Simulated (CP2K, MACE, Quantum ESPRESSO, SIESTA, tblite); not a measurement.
# Counterpoise by hand: beta-cristobalite SiO2 on Si(001), 6 planes of Si in the oxide (88 atoms), CP2K double zeta, PBE+D3(BJ)

The cell holds 88 atoms (44 Si, 28 O and 16 H). Recipe: Eight planes of Si(001) in a cell of 7.73 Å, with 6 Si planes of ideal beta-cristobalite stretched to that cell (and shortened by 10 % along the normal); half of the surface Si bond to the oxide by two O, the other half take two H; H on the bottom face and on the outer O; displaced by a Gaussian of 0.06 Å, 15 Å of vacuum, lowest layers held. Relaxed with the MACE-MP-0b2 potential. The H of the bottom face were then freed and relaxed too. Lattice constants are starting values near those of PBE.

Calculated with CP2K 2026.2: PBE+D3(BJ); DZVP-UZH, GTH-PBE potentials, 600 Ry; k-points Γ. All runs use one cell and frozen positions; the face is 59.82 Å².

| run | free energy (eV) |
| --- | --- |
| whole cell | -17228.708 |
| lower part alone | -3605.840 |
| upper part alone | -13606.773 |
| lower part, with the upper part's basis functions | -3605.966 |
| upper part, with the lower part's basis functions | -13606.838 |

Task: Find the interaction energy per area with and without counterpoise, and the basis set superposition error of each part.

**Working.**

Uncorrected: -17228.708 − (-3605.840) − (-13606.773) = -16.095 eV, or -269.1 meV/Å².

The added functions change the lower part by -3605.966 − (-3605.840) = -0.126 eV and the upper part by -13606.838 − (-13606.773) = -0.065 eV, both downwards, as a larger basis should.

Counterpoise: -17228.708 − (-3605.966) − (-13606.838) = -15.904 eV, or -265.9 meV/Å².

A plane-wave run of the same three cells (Quantum ESPRESSO, PBE+D3(BJ); plane waves, SSSP efficiency, 60/480 Ry; k-points Γ), whose basis doesn't follow the atoms, gives -16.431 eV, or -274.7 meV/Å². The uncorrected value lies 5.6 meV/Å² from it and the corrected one 8.8, on the same side.

Limits: the two programs also differ in potentials, and the geometry isn't a DFT minimum.

Measured cost of this study's runs, whether or not they are used above, on shared hosts:

| program | run | level | formula | atoms | k-mesh | basis | hardware | runs | wall time |
| --- | --- | --- | --- | --- | --- | --- | --- | --- | --- |
| Quantum ESPRESSO's pw.x | SCF | PBE+D3(BJ) | Si11H4O7; Si8H3; Si3HO7 | 44 to 88 | 1×1×1 | – | 4 MPI ranks of Arm Neoverse V1 | 7 | 3.5 to 13 min each |

[Hosts, paths, dates, database ids (printed as entryN), source tags and the programs' standing remarks are cut or masked in the printed files.]

[This study's Quantum ESPRESSO runs used version 7.5.]
